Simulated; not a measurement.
# AlGaP2 (zincblende [001] superlattice): a band-gap study from LDA to G0W0 at the band limit

The study climbs from cheap functionals to G0W0 on AlGaP2 (zincblende [001] superlattice) and then asks what each convergence step is worth.

Calculated with an electronic-structure code; density functionals, hybrids, G0W0, plane waves, PAW.

**1. The starting structure**

The cell holds 16 atoms: 4 Ga, 8 P and 4 Al. Cell: a = 3.830 Å, b = 3.830 Å, c = 21.626 Å, α = 90.0°, β = 90.0°, γ = 90.0°. It derives from GaP. Regions: GaP, 8 atoms (4 Ga and 4 P); AlP, 8 atoms (4 Al and 4 P). The structure's axis is c.

The structure was relaxed with LDA. The runs that relaxed it are not among those shown. The default PAW set here is soft_2. Its files were made with PBE.

**2. LDA bands**

The cheap functional maps the bands first; the places of the edges decide which points the dearer methods must see.

This step: DFT, LDA, plane waves, PAW.

Input file input.yaml:

```yaml
crystal:
  lattice:
    - [3.8302022335, 0.0, 0.0]
    - [0.0, 3.8302022335, 0.0]
    - [0.0, 0.0, 21.625597171]
  atoms:
    - { symbol: Ga, position: [0.0, 0.0, 0.0326805905] }
    - { symbol: P, position: [0.5, 0.0, 0.0947248466] }
    - { symbol: Ga, position: [0.5, 0.5, 0.1567177748] }
    - { symbol: P, position: [0.0, 0.5, 0.218729934] }
    - { symbol: Ga, position: [0.0, 0.0, 0.2807420932] }
    - { symbol: P, position: [0.5, 0.0, 0.3427350213] }
    - { symbol: Ga, position: [0.5, 0.5, 0.4047792774] }
    - { symbol: P, position: [0.0, 0.5, 0.4670487069] }
    - { symbol: Al, position: [0.0, 0.0, 0.5297937269] }
    - { symbol: P, position: [0.5, 0.0, 0.5927402287] }
    - { symbol: Al, position: [0.5, 0.5, 0.6557328864] }
    - { symbol: P, position: [0.0, 0.5, 0.718729934] }
    - { symbol: Al, position: [0.0, 0.0, 0.7817269815] }
    - { symbol: P, position: [0.5, 0.0, 0.8447196392] }
    - { symbol: Al, position: [0.5, 0.5, 0.907666141] }
    - { symbol: P, position: [0.0, 0.5, 0.9704111611] }
kpoints:
  mp_grid: { grid: [6, 6, 2] }
  band_path:
    path:
      - [[0.0, 0.0, 0.0], [0.0, 0.5, 0.0], [0.5, 0.5, 0.0], [0.0, 0.0, 0.0], [0.0, 0.0, 0.5], [0.0, 0.5, 0.5], [0.5, 0.5, 0.5], [0.0, 0.0, 0.5]]
      - [[0.0, 0.5, 0.0], [0.0, 0.5, 0.5]]
      - [[0.5, 0.5, 0.0], [0.5, 0.5, 0.5]]
    npoints: 10
hamiltonian:
  xc: lda
scf:
  occupations: { method: fermi_dirac, width: 0.02 }
  n_extra_bands: 9
output:
  eigenvalues: true
  write_density: true
  write_potential: true
  elf: true
  volumetric_format: npy
```

Run with:

```console
dft run input.yaml --threads 3 --pin off --max-ram 92160MiB --backend cuda --events-out ev --progress --plain --runs-dir out --devices 1 --max-vram 13GiB  # rebuilt from the run's record
```

Numbers of over 12 decimals in the logs are rounded to 6 here.

The program printed:

```text
scf.n_extra_bands = 9 over 52 filled bands (N_el = 104.0): the run solves 61 bands
GPUs: using 1 of 1 available (devices: 1).
Engine: dft, x86_64-unknown-linux-gnu
Pseudopotentials: kind: paw
Pseudopotential: Ga, paw, valence charge 13, recommended cutoff 420 eV (normal), Ga.paw
Pseudopotential: P, paw, valence charge 5, recommended cutoff 420 eV (normal), P.paw
Pseudopotential: Al, paw, valence charge 3, recommended cutoff 420 eV (normal), Al.paw
Functional definition: SPW92
  exchange = slater_x
  correlation = pw_c
device memory: the entry about to start is reckoned to put 5.9 GiB on a device that reports 39.0 GiB free (of which the cap on the GPU budget leaves the run 13.0 GiB)
GPU FFT provider: cuFFT
GPU libraries: cuBLAS 13.8.2, cuFFT 12.4.0, cuSOLVER 12.3.4
Crystal: 16 atoms, lattice volume = 317.257 Å³
Basis set: ecut = 420 eV, 6169 PW (Γ)
Bands: 61, of which v1, the nominal top of the filled ones, is band 52 counted from 1 (51 counted from 0)
Symmetry: 8 space group operations
Space group: P-4m2 (ITA 115), of the structure as read, at distance tolerance 6.8e-5 Å
k-points: 20 of 72
Non-local potential: Ga, projectors of the file, l = 0: 2, l = 1: 2, l = 2: 3, l = 3: 1
Non-local potential: P, projectors of the file, l = 0: 2, l = 1: 2, l = 2: 2
Non-local potential: Al, projectors of the file, l = 0: 2, l = 1: 2, l = 2: 1
PAW form: soft (Blöchl's): semilocal exchange-correlation on the pseudo side does not see the compensation charge
PAW frozen core: Ga, regenerated for the run's functional, and the local potential with it (the file was generated under x = pbe(κ = 0.804, μ = 0.219515), c = pbe(β = 0.066725))
PAW frozen core: P, regenerated for the run's functional, and the local potential with it (the file was generated under x = pbe(κ = 0.804, μ = 0.219515), c = pbe(β = 0.066725))
PAW frozen core: Al, regenerated for the run's functional, and the local potential with it (the file was generated under x = pbe(κ = 0.804, μ = 0.219515), c = pbe(β = 0.066725))
PAW one-centre angular grid: Ga, 590 points (default); XC on 64 Gauss nodes
PAW one-centre angular grid: P, 110 points (default); XC on 64 Gauss nodes
PAW one-centre angular grid: Al, 110 points (default); XC on 64 Gauss nodes
Initial density: superposition of atomic densities (neutral atoms: chi_scale 0, normalization atom), corrected by the library's trained network
Initial wavefunctions: pseudopotential atomic-orbital guess
GPU buffer pool allocated for 109350 grid points (all kernels)
GPU transforms: local potential and band sums: pruned to the plane-wave sphere, on 25×25×150
Functional: x = slater, c = lda
SCF iter   1: F=—  HF=-22695.213829 eV  |F-HF|=—  |Δ(HF+E_count)|=         —  Δρ=5.64e-3  dr2=9.79e-2  ethr=1.77e-3  ⟨swp⟩=11.5  Hψ=6081  notcnv=0
preconditioner: auto → Resta (q_TF=auto, 2.265 Å⁻¹)  ε∞=4.3  [insulator: Δε(μ)=1.245 eV  Ē_g=11.636 eV  σ=0.020 eV  W_gap=1.00  n_scr=58 (ndim 8)  ℏωp=21.3 eV  f_vac=0.000  D(μ)=0.00/eV (n_scr^D=0)  ε∞_Penn≈4.3]
SCF iter   2: F=—  HF=-22695.190573 eV  |F-HF|=—  |Δ(HF+E_count)|=   2.33e-2  Δρ=2.83e-3  dr2=2.16e-2  ethr=9.41e-5  ⟨swp⟩=3.0  Hψ=2012  notcnv=0  defer=48
SCF iter   3: F=—  HF=-22695.185693 eV  |F-HF|=—  |Δ(HF+E_count)|=   4.88e-3  Δρ=5.66e-4  dr2=2.24e-3  ethr=2.08e-5  ⟨swp⟩=2.5  Hψ=1906  notcnv=0  defer=48
SCF iter   4: F=—  HF=-22695.185484 eV  |F-HF|=—  |Δ(HF+E_count)|=   2.10e-4  Δρ=2.05e-4  dr2=2.41e-4  ethr=2.16e-6  ⟨swp⟩=2.3  Hψ=2255  notcnv=0  defer=48
SCF iter   5: F=—  HF=-22695.185376 eV  |F-HF|=—  |Δ(HF+E_count)|=   1.08e-4  Δρ=5.64e-5  dr2=1.40e-5  ethr=2.31e-7  ⟨swp⟩=2.2  Hψ=2191  notcnv=0  defer=48
SCF iter   6: F=—  HF=-22695.185466 eV  |F-HF|=—  |Δ(HF+E_count)|=   9.02e-5  Δρ=2.76e-5  dr2=2.07e-6  ethr=1.35e-8  ⟨swp⟩=2.0  Hψ=2280  notcnv=0  defer=48
SCF iter   7: F=—  HF=-22695.185465 eV  |F-HF|=—  |Δ(HF+E_count)|=   9.48e-7  Δρ=7.25e-6  dr2=3.64e-7  ethr=1.99e-9  ⟨swp⟩=2.0  Hψ=2236  notcnv=0  defer=48
SCF iter   8: F=-22695.185465 eV  HF=-22695.185465 eV  |F-HF|=3.31e-10  |Δ(HF+E_count)|=   2.68e-8  Δρ=2.08e-6  dr2=1.59e-8  ethr=9.62e-11  ⟨swp⟩=12.4  Hψ=4534  notcnv=0
SCF 1 converged in 8 iterations: F = -22695.185465 eV  dr2 = 1.59e-8
[...]
device memory: the entry about to start is reckoned to put 4.8 GiB on a device that reports 37.8 GiB free (of which the cap on the GPU budget leaves the run 13.0 GiB)
NSCF: frozen V_eff on 93 k-points
SCF converged after 8 iterations
Free energy (F): -22695.185465 eV
Harris-Foulkes:  -22695.185465 eV  (|F-HF|=3.31e-10)
Internal energy: -22695.185465 eV  (E = F + TS)
E sigma→0 (E₀):  -22695.185465 eV
Fermi energy:    6.798189 eV
--- Per-component energies (eV) ---
  E_band       = -253.441012
  E_kinetic    = 1128.855836
  E_local      = -18886.884127  (includes V_loc(G=0)·N_el)
  E_nonlocal   = 2035.502882
  E_hartree    = 9025.698707
  E_xc         = -926.169559
  E_vxc        = -843.888019  (∫ρ·V_xc dr)
  E_paw        = -13745.947565  (= ΣΔE_a)
  E_vpaw       = -1738.420418  (= ΣTr[D̂ρ^β])
  E_aug_tail   = -0.000467  (compensation charges beyond the density's cutoff)
  E_ewald      = -1334.316770
  E_core_change = 8.075598  (= ΣΔE_core)
  E_smearing   = -0.000000  (= −TS)
  E_closure    = 0.000000  (closes the sum)
  Σ components = -22695.185465   (vs F -22695.185465, Δ=0.00e0)
--- Band table (eV; the first three rows and the last of 20) ---
  k-point 0: bands = [... 48 lower, 5.5349, 6.1494, 6.1675, 6.1675, 7.4291, 7.7214, 7.8221, 8.1147, ... 5 higher]
  k-point 1: bands = [... 48 lower, 5.7984, 5.8757, 6.0999, 6.0999, 7.4234, 7.7316, 7.9328, 7.9993, ... 5 higher]
  k-point 2: bands = [... 48 lower, 5.5540, 5.7320, 5.7990, 6.0782, 7.9254, 8.2850, 8.3180, 8.8871, ... 5 higher]
  k-point 19: bands = [... 48 lower, 3.5057, 3.5057, 3.5162, 3.5485, 7.6235, 7.6953, 8.0044, 8.0385, ... 5 higher]
```

It took 15 s on 1 × NVIDIA H100 80GB HBM3 (shared by 6 runs) with 3 threads of AMD EPYC 7R13 (Zen 3), shared host; peak memory 1.1 GiB; 25 s of CPU time.

The column dr2 measures how far the density is from self-consistency, as an energy; F and HF (Harris–Foulkes) agree once it is small.

Numbers from this step:

* filled bands: 52
* gap: 1.256 eV
* valence top at: Γ
* conduction bottom at: Z
* least direct gap: 1.262 eV

The gap is indirect, with the least direct gap 0.006 eV higher.

The electronic bands at the labelled points (eV, zero at the top of the highest nominally filled band):

| point | band 49 | band 50 | band 51 | band 52 | band 53 | band 54 | band 55 | band 56 |
| --- | --- | --- | --- | --- | --- | --- | --- | --- |
| Γ | -0.63 | -0.02 | 0.00 | 0.00 | 1.26 | 1.55 | 1.65 | 1.95 |
| halfway | -0.62 | -0.61 | -0.59 | -0.23 | 2.06 | 2.39 | 2.43 | 2.49 |
| X | -1.02 | -1.02 | -1.01 | -1.01 | 2.00 | 2.03 | 2.90 | 2.91 |
| halfway | -1.90 | -1.90 | -1.83 | -1.83 | 2.35 | 2.37 | 2.43 | 2.45 |
| M | -2.52 | -2.52 | -2.52 | -2.52 | 1.29 | 1.33 | 1.92 | 1.92 |
| halfway | -1.21 | -1.21 | -1.08 | -1.08 | 2.32 | 3.21 | 3.32 | 3.41 |
| Γ | -0.63 | -0.02 | 0.00 | 0.00 | 1.26 | 1.55 | 1.65 | 1.95 |
| halfway | -0.46 | -0.13 | -0.03 | -0.03 | 1.26 | 1.56 | 1.69 | 1.95 |
| Z | -0.37 | -0.29 | -0.07 | -0.07 | 1.26 | 1.56 | 1.77 | 1.83 |
| halfway | -0.80 | -0.77 | -0.47 | -0.26 | 2.10 | 2.22 | 2.52 | 2.63 |
| R | -1.06 | -1.05 | -1.03 | -1.02 | 2.15 | 2.19 | 2.59 | 2.60 |
| halfway | -1.84 | -1.83 | -1.81 | -1.81 | 2.33 | 2.34 | 2.56 | 2.61 |
| A | -2.66 | -2.66 | -2.65 | -2.62 | 1.46 | 1.53 | 1.84 | 1.87 |
| halfway | -1.48 | -1.42 | -1.01 | -1.00 | 2.59 | 2.69 | 3.20 | 3.30 |
| Z | -0.37 | -0.29 | -0.07 | -0.07 | 1.26 | 1.56 | 1.77 | 1.83 |
| jump to X | -1.02 | -1.02 | -1.01 | -1.01 | 2.00 | 2.03 | 2.90 | 2.91 |
| halfway | -1.06 | -1.06 | -1.02 | -1.02 | 2.06 | 2.10 | 2.74 | 2.74 |
| R | -1.06 | -1.05 | -1.03 | -1.02 | 2.15 | 2.19 | 2.59 | 2.60 |
| jump to M | -2.52 | -2.52 | -2.52 | -2.52 | 1.29 | 1.33 | 1.92 | 1.92 |
| halfway | -2.57 | -2.57 | -2.56 | -2.55 | 1.36 | 1.41 | 1.99 | 1.99 |
| A | -2.66 | -2.66 | -2.65 | -2.62 | 1.46 | 1.53 | 1.84 | 1.87 |

Electrostatic potential energy in the ca plane at fractional y = 0.000, with atoms of Ga and P and Al within 0.2 Å of it. With pseudopotentials it is smooth inside the atoms' cores, unlike the true potential.

Ten even steps from '0' (-55 eV) to '9' (11 eV), each cell a mean:
```
65557999999999865557999999999767767999999999
76668999999999876668999999999876678999999999
98888778999999998888778999999988888778999999
99984115899999999974115899999999984115899999
99971002799999999961003899999999961002899999
99972003799999999972004899999999972004899999
99986447999999999986447999999999986447999999
87778889999999987788889999999987788889999999
65567999999999865567999999999866668999999999
55656999999999755657999999999768867999999999
```
Columns run along c (16.0 Å, from fractional 0.00 to 0.74 of the cell; values clipped at the 3rd and 97th percentile), rows up along a (3.8 Å). Atoms in or near the plane, at fractional coordinates: Ga at (0.03, 0.00), P at (0.09, 0.50), Ga at (0.28, 0.00), P at (0.34, 0.50), Al at (0.53, 0.00), P at (0.59, 0.50).

Valence density in the ca plane at fractional y = 0.000, with atoms of Ga and P and Al within 0.2 Å of it. It is the smooth field of the valence electrons, not physical close to the nuclei.

Ten steps, logarithmic in the rise over the least value, from '0' (0 e/Å³) to '9' (34 e/Å³), each cell a mean:
```
37852100000000148852000000000000001000000000
13321110000000013321110000000000011110000000
01112211000000001112211000000000112211000000
00112222100000000122222100000000122222100000
00112002100000000122002100000000122012100000
00122112100000000122112100000000122112100000
00112221100000000122221100000000122221100000
11222111000000011221110000000000111111000000
25631100000000125531100000000000011100000000
49962000000000149962000000000000000000000000
```
Columns run along c (16.0 Å, from fractional 0.00 to 0.74 of the cell), rows up along a (3.8 Å). Atoms in or near the plane, at fractional coordinates: Ga at (0.03, 0.00), P at (0.09, 0.50), Ga at (0.28, 0.00), P at (0.34, 0.50), Al at (0.53, 0.00), P at (0.59, 0.50).

**3. LDA+SOC**

The many-body steps leave out spin-orbit coupling, so its effect is taken from a two-component run, with twice the bands.

This step: DFT, LDA with spin-orbit coupling, plane waves, PAW.

Changes to input.yaml since step 2:

```diff
@@ -26,6 +26,9 @@
     path:
-      - [[0.0, 0.0, 0.0], [0.0, 0.5, 0.0], [0.5, 0.5, 0.0], [0.0, 0.0, 0.0], [0.0, 0.0, 0.5], [0.0, 0.5, 0.5], [0.5, 0.5, 0.5], [0.0, 0.0, 0.5]]
-      - [[0.0, 0.5, 0.0], [0.0, 0.5, 0.5]]
-      - [[0.5, 0.5, 0.0], [0.5, 0.5, 0.5]]
-    npoints: 10
+      - [0.0, 0.0, 0.0]
+      - [0.0, 0.5, 0.0]
+      - [0.5, 0.5, 0.0]
+      - [0.0, 0.0, 0.5]
+      - [0.0, 0.5, 0.5]
+      - [0.5, 0.5, 0.5]
+    npoints: 1
 hamiltonian:
@@ -34,3 +37,6 @@
   occupations: { method: fermi_dirac, width: 0.02 }
-  n_extra_bands: 9
+  n_extra_bands: 18
+magnetization:
+  noncollinear: true
+  spin_orbit: true
 output:
```

The program printed:

```text
[...]
GPUs: using 1 of 1 available (devices: 1).
[...]
non-collinear run that drives no moment, with spin-orbit: no starting moment large enough to seed its density (crystal.atoms[].spin), no starting occupations that ask for one, no magnetisation constraint and no magnetic field, so the semilocal B_xc is pinned to zero
[...]
GPU FFT provider: cuFFT
[...]
k-point 0: bands = [... 100 lower, 6.1823, 6.1823, 6.1932, 6.1932, 7.4289, 7.4289, 7.7215, 7.7215, ... 14 higher]
  k-point 1: bands = [... 100 lower, 6.0809, 6.0809, 6.1244, 6.1244, 7.4232, 7.4232, 7.7316, 7.7316, ... 14 higher]
  k-point 2: bands = [... 100 lower, 5.7979, 5.8006, 6.0786, 6.0813, 7.9247, 7.9258, 8.2842, 8.2854, ... 14 higher]
  k-point 19: bands = [... 100 lower, 3.5201, 3.5201, 3.5495, 3.5495, 7.6230, 7.6230, 7.6951, 7.6951, ... 14 higher]
[key lines of the parts left out:]
SCF converged after 10 iterations
Magnetization: |M| = 0.0000 μB,  M = (+0.0000, +0.0000, +0.0000) μB
Free energy (F): -22695.510231 eV
Fermi energy:    6.806668 eV
```

It took 14 s on 1 × NVIDIA H100 80GB HBM3 (shared by 6 runs) with 3 threads; peak memory 1.6 GiB.

Numbers from this step:

```
gap                  : 1.230 eV
valence top at       : Γ
conduction bottom at : Z
least direct gap     : 1.236 eV
```

The gap stands −0.03 eV against LDA.

**4. HSE06**

HSE06 mixes in a quarter of exact exchange at short range. Exchange couples all pairs of k points, which makes a full band path dear, so levels are read on the mesh and at chosen points.

This step: DFT, HSE06, plane waves, PAW.

Changes to input.yaml since step 3:

```diff
@@ -23,3 +23,3 @@
 kpoints:
-  mp_grid: { grid: [6, 6, 2] }
+  mp_grid: { grid: [4, 4, 2] }
   band_path:
@@ -34,9 +34,6 @@
 hamiltonian:
-  xc: lda
+  xc: hse06
 scf:
-  occupations: { method: fermi_dirac, width: 0.02 }
-  n_extra_bands: 18
-magnetization:
-  noncollinear: true
-  spin_orbit: true
+  occupations: { method: fixed }
+  n_extra_bands: 9
 output:
```

The program printed:

```text
[...]
GPUs: using 1 of 1 available (devices: 1).
[...]
davidson cushion auto → on  (no smearing: the cushion is to keep the highest requested band from converging to the state above it; pin scf.eigensolver.cushion to override)
[...]
GPU FFT provider: cuFFT
GPU libraries: cuBLAS 13.8.2, cuFFT 12.4.0, cuSOLVER 12.3.4
Crystal: 16 atoms, lattice volume = 317.257 Å³
Basis set: ecut = 420 eV, 6169 PW (Γ)
[...]
E sigma→0 (E₀):  -23343.847805 eV
Fermi energy:    5.932325 eV
[...]
--- Band table (eV; the first three rows and the last of 12) ---
  k-point 0: bands = [... 48 lower, 5.2590, 5.9290, 5.9290, 5.9323, 8.0038, 8.3399, 8.4412, 8.7797, ... 5 higher]
  k-point 1: bands = [... 48 lower, 5.5343, 5.6874, 5.8623, 5.8623, 8.0009, 8.3188, 8.5918, 8.6624, ... 5 higher]
  k-point 2: bands = [... 48 lower, 5.2608, 5.2893, 5.3105, 5.6874, 8.8747, 9.2465, 9.2779, 9.4661, ... 5 higher]
  k-point 11: bands = [... 48 lower, 3.0436, 3.0456, 3.0668, 3.0945, 8.1873, 8.2580, 8.5819, 8.6154, ... 5 higher]
[key lines of the parts left out:]
Free energy (F): -23343.847805 eV
```

Wall time 69 s (1 × NVIDIA H100 80GB HBM3 (shared by 6 runs) with 3 threads); peak memory 2.1 GiB.

Numbers from this step:

* gap: 2.069 eV
* valence top at: Γ
* conduction bottom at: Z
* least direct gap: 2.071 eV

The gap stands +0.81 eV against LDA.

**5. G0W0, 4×4×2 mesh, 239 empty bands, screening to 48 eV**

G0W0 replaces the xc potential by the self-energy, built once from these orbitals. Only a window of levels is corrected, while the sums run over the empty bands that the input names.

This step: G0W0 on LDA, plane waves, PAW.

Changes to input.yaml since step 4:

```diff
@@ -24,21 +24,11 @@
   mp_grid: { grid: [4, 4, 2] }
-  band_path:
-    path:
-      - [0.0, 0.0, 0.0]
-      - [0.0, 0.5, 0.0]
-      - [0.5, 0.5, 0.0]
-      - [0.0, 0.0, 0.5]
-      - [0.0, 0.5, 0.5]
-      - [0.5, 0.5, 0.5]
-    npoints: 1
 hamiltonian:
-  xc: hse06
+  xc: lda
 scf:
   occupations: { method: fixed }
-  n_extra_bands: 9
-output:
-  eigenvalues: true
-  write_density: true
-  write_potential: true
-  elf: true
-  volumetric_format: npy
+gw:
+  n_empty_bands: 239
+  ecut_chi: 48
+  qp_bands: [v4, c4]
+  qp_kpoints: band_edges
+  screening: { model: contour_deformation }
```

The program printed:

```text
GPUs: using 1 of 1 available (devices: 1).
[...]
GPU FFT provider: cuFFT
GPU libraries: cuBLAS 13.8.2, cuFFT 12.4.0, cuSOLVER 12.3.4
Crystal: 16 atoms, lattice volume = 317.257 Å³
Basis set: ecut = 420 eV, 6169 PW (Γ)
Bands: 68, of which v1, the nominal top of the filled ones, is band 52 counted from 1 (51 counted from 0)
Symmetry: 8 space group operations
[...]
k-points: 12 of 32
[...]
0    56      8.1169    -6.8883    -3.6982   -11.2859  0.7874     8.8218     8.8163  root
[...]
11    53      7.6232    -5.8645    -3.4804    -9.8702  0.7910     8.1514     8.1485  root
    11    54      7.6951    -5.9415    -3.4950    -9.9539  0.7908     8.2152     8.2124  root
    11    55      8.0097    -6.8800    -3.5087   -10.9195  0.7937     8.5434     8.5405  root
    11    56      8.0433    -6.8368    -3.5173   -10.8828  0.7930     8.5749     8.5720  root
[key lines of the parts left out:]
SCF converged after 8 iterations
Free energy (F): -22694.882867 eV
Fermi energy:    6.183647 eV
```

Wall time 27 s (1 × NVIDIA H100 80GB HBM3 (shared by 6 runs) with 3 threads); peak memory 1.7 GiB.

This step gave:

```
bands summed                                 : 291
RPA ε∞ on this mesh (eigenvalues)            : 9.265, 11.79, 11.79
plane waves in the screening matrix          : 221
G0W0 gap on the mesh                         : 1.691 eV
k of the valence top                         : 0, 0, 0
k of the conduction bottom                   : 0, 0, 0
starting gap on the mesh                     : 1.238 eV
least direct G0W0 gap on the computed points : 1.691 eV
```

The gap on the mesh goes from 1.24 eV to 1.69 eV, a correction of +0.45 eV, though a band edge has moved to another state.

[end of part 1 of 2]

[Paths, hosts, dates, memory and timing lines, banners, echoed tables and standing remarks are left out of the program output.]

[Logs are printed without paths, hosts, clocks, repeated set-up lines and the standing remarks that a program may print on its own settings, such as how far it seeks lower states.]

[Runs of the session that timed out or met a known fault of the program may be left out.]

[Cells called generated may have been cut or substituted from an entry of the Crystallography Open Database or the Materials Project.]

[Hosts, paths, dates, database ids (printed as entryN), source tags and the programs' standing remarks are cut or masked in the printed files.]
